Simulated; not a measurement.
# The potential step between two gates: Ta2CF2 MXene under 2H-WSSe, AC

Two oppositely charged gates put a neutral stack in a displacement field D. The voltage between them is D/ε₀ times an electrical distance, shorter than the real one because the stack screens.

**Method.** Plane waves with PAW datasets (the program's set soft_2), PBE-D3(BJ); isolated slab, charged sheets 4 Å from the outer atoms behind model barriers, atoms held. Voltages count from the uncharged case.

```tsv
run	D/ε₀ (V/nm)	step in an electron's potential, upper less lower gate (eV)
run 1	−1.810	−1.512
run 2	0.000	0.000
run 3	0.905	0.759
run 4	1.810	1.520
run 5	2.714	2.280
run 6	3.619	?
```

Q: Estimate the withheld value from the rows shown.

A least-squares line through the 5 rows shown has slope 0.8382 and intercept 0.0027; no row lies more than 0.003 eV off it. The size of the slope, 0.838 nm, is the electrical distance; the sheets are 1.900 nm apart, and screening reaches beyond the outer atoms. At 3.619 it gives 0.8382 × 3.619 + 0.0027 = 3.036 eV, beyond the rows fitted. Rounding and scatter of the rows alone allow about ±0.003 eV there.

The run itself gives 3.041 eV: a miss of +0.005 eV, or 0.2 % of the value. Screening stays linear to within 1 % over this range.

**Limits.** The gates are model sheets, not atoms. Spin-orbit coupling is left out, which changes the bands of elements this heavy.

Measured cost of this study's runs, whether or not they are used above (PBE-D3(BJ), Ta2WCSeSF2, 8 atoms, cutoff 420 eV), all on 4 threads of AMD EPYC 9R14 (Zen 4), shared host:

| run | k-mesh | runs | wall time |
| --- | --- | --- | --- |
| cell relaxation | 12×12×1 | 1 | 2.2 min |
| SCF, bands and DOS | 24×24×1 | 3 | 57 to 62 s each |
| SCF and bands | 24×24×1 | 3 | 55 to 57 s each |

[Logs are printed without paths, hosts, clocks, repeated set-up lines and the standing remarks that a program may print on its own settings, such as how far it seeks lower states.]
